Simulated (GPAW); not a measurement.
Entries from a set of simulations; values are calculated unless marked as measured.

### 2H-TaSe2 monolayer: simulated STM images

The cell holds 3 atoms: 2 Se and 1 Ta. Cell: a = 3.475 Å, b = 3.475 Å, c = 19.348 Å, α = 90.0°, β = 90.0°, γ = 120.0°. Vacuum lies along c.

```
method                    : GPAW, PAW setups; slab in vacuum (and 1 further level or step)
program                   : GPAW 26.7.0
settings of one run       : mode pw, cutoff 400 eV, PBE, k mesh (9, 9), fermi-dirac smearing, smearing width 0.05 eV, nbands 160, dipole on, probe 5.8 Å, height 4 Å, vac 8 Å, STM (-0.5, 0.5) V
cost                      : 3 runs, 3.2 min in all on 1 thread of AMD EPYC 7B13 (Zen 3), shared host (the runs of this entry)
notes                     : The cell holds an odd number of electrons, so without spin polarisation it must come out metallic and without a moment, whatever its true state. The layer’s cell and atoms come from the relaxation; spin-orbit coupling and temperature are left out.
work function, both faces : 5.39 eV
dipole along the normal   : 2.8e-4 e Å, near the numerical noise
corrugation at -0.5 V     : 0.558 Å
corrugation at 0.5 V      : 0.279 Å
```

The corrugation at constant current is largest at -0.5 V, where the tip height varies by 0.56 Å over the cell. Negative sample bias images filled states, positive bias empty ones. The images are of Tersoff-Hamann type: an s-wave tip, no tip-sample forces, heights closer than in a microscope.

[Logs are printed without paths, hosts, clocks, repeated set-up lines and the standing remarks that a program may print on its own settings, such as how far it seeks lower states.]

[Hosts, paths, dates, database ids (printed as entryN), source tags and the programs' standing remarks are cut or masked in the printed files.]
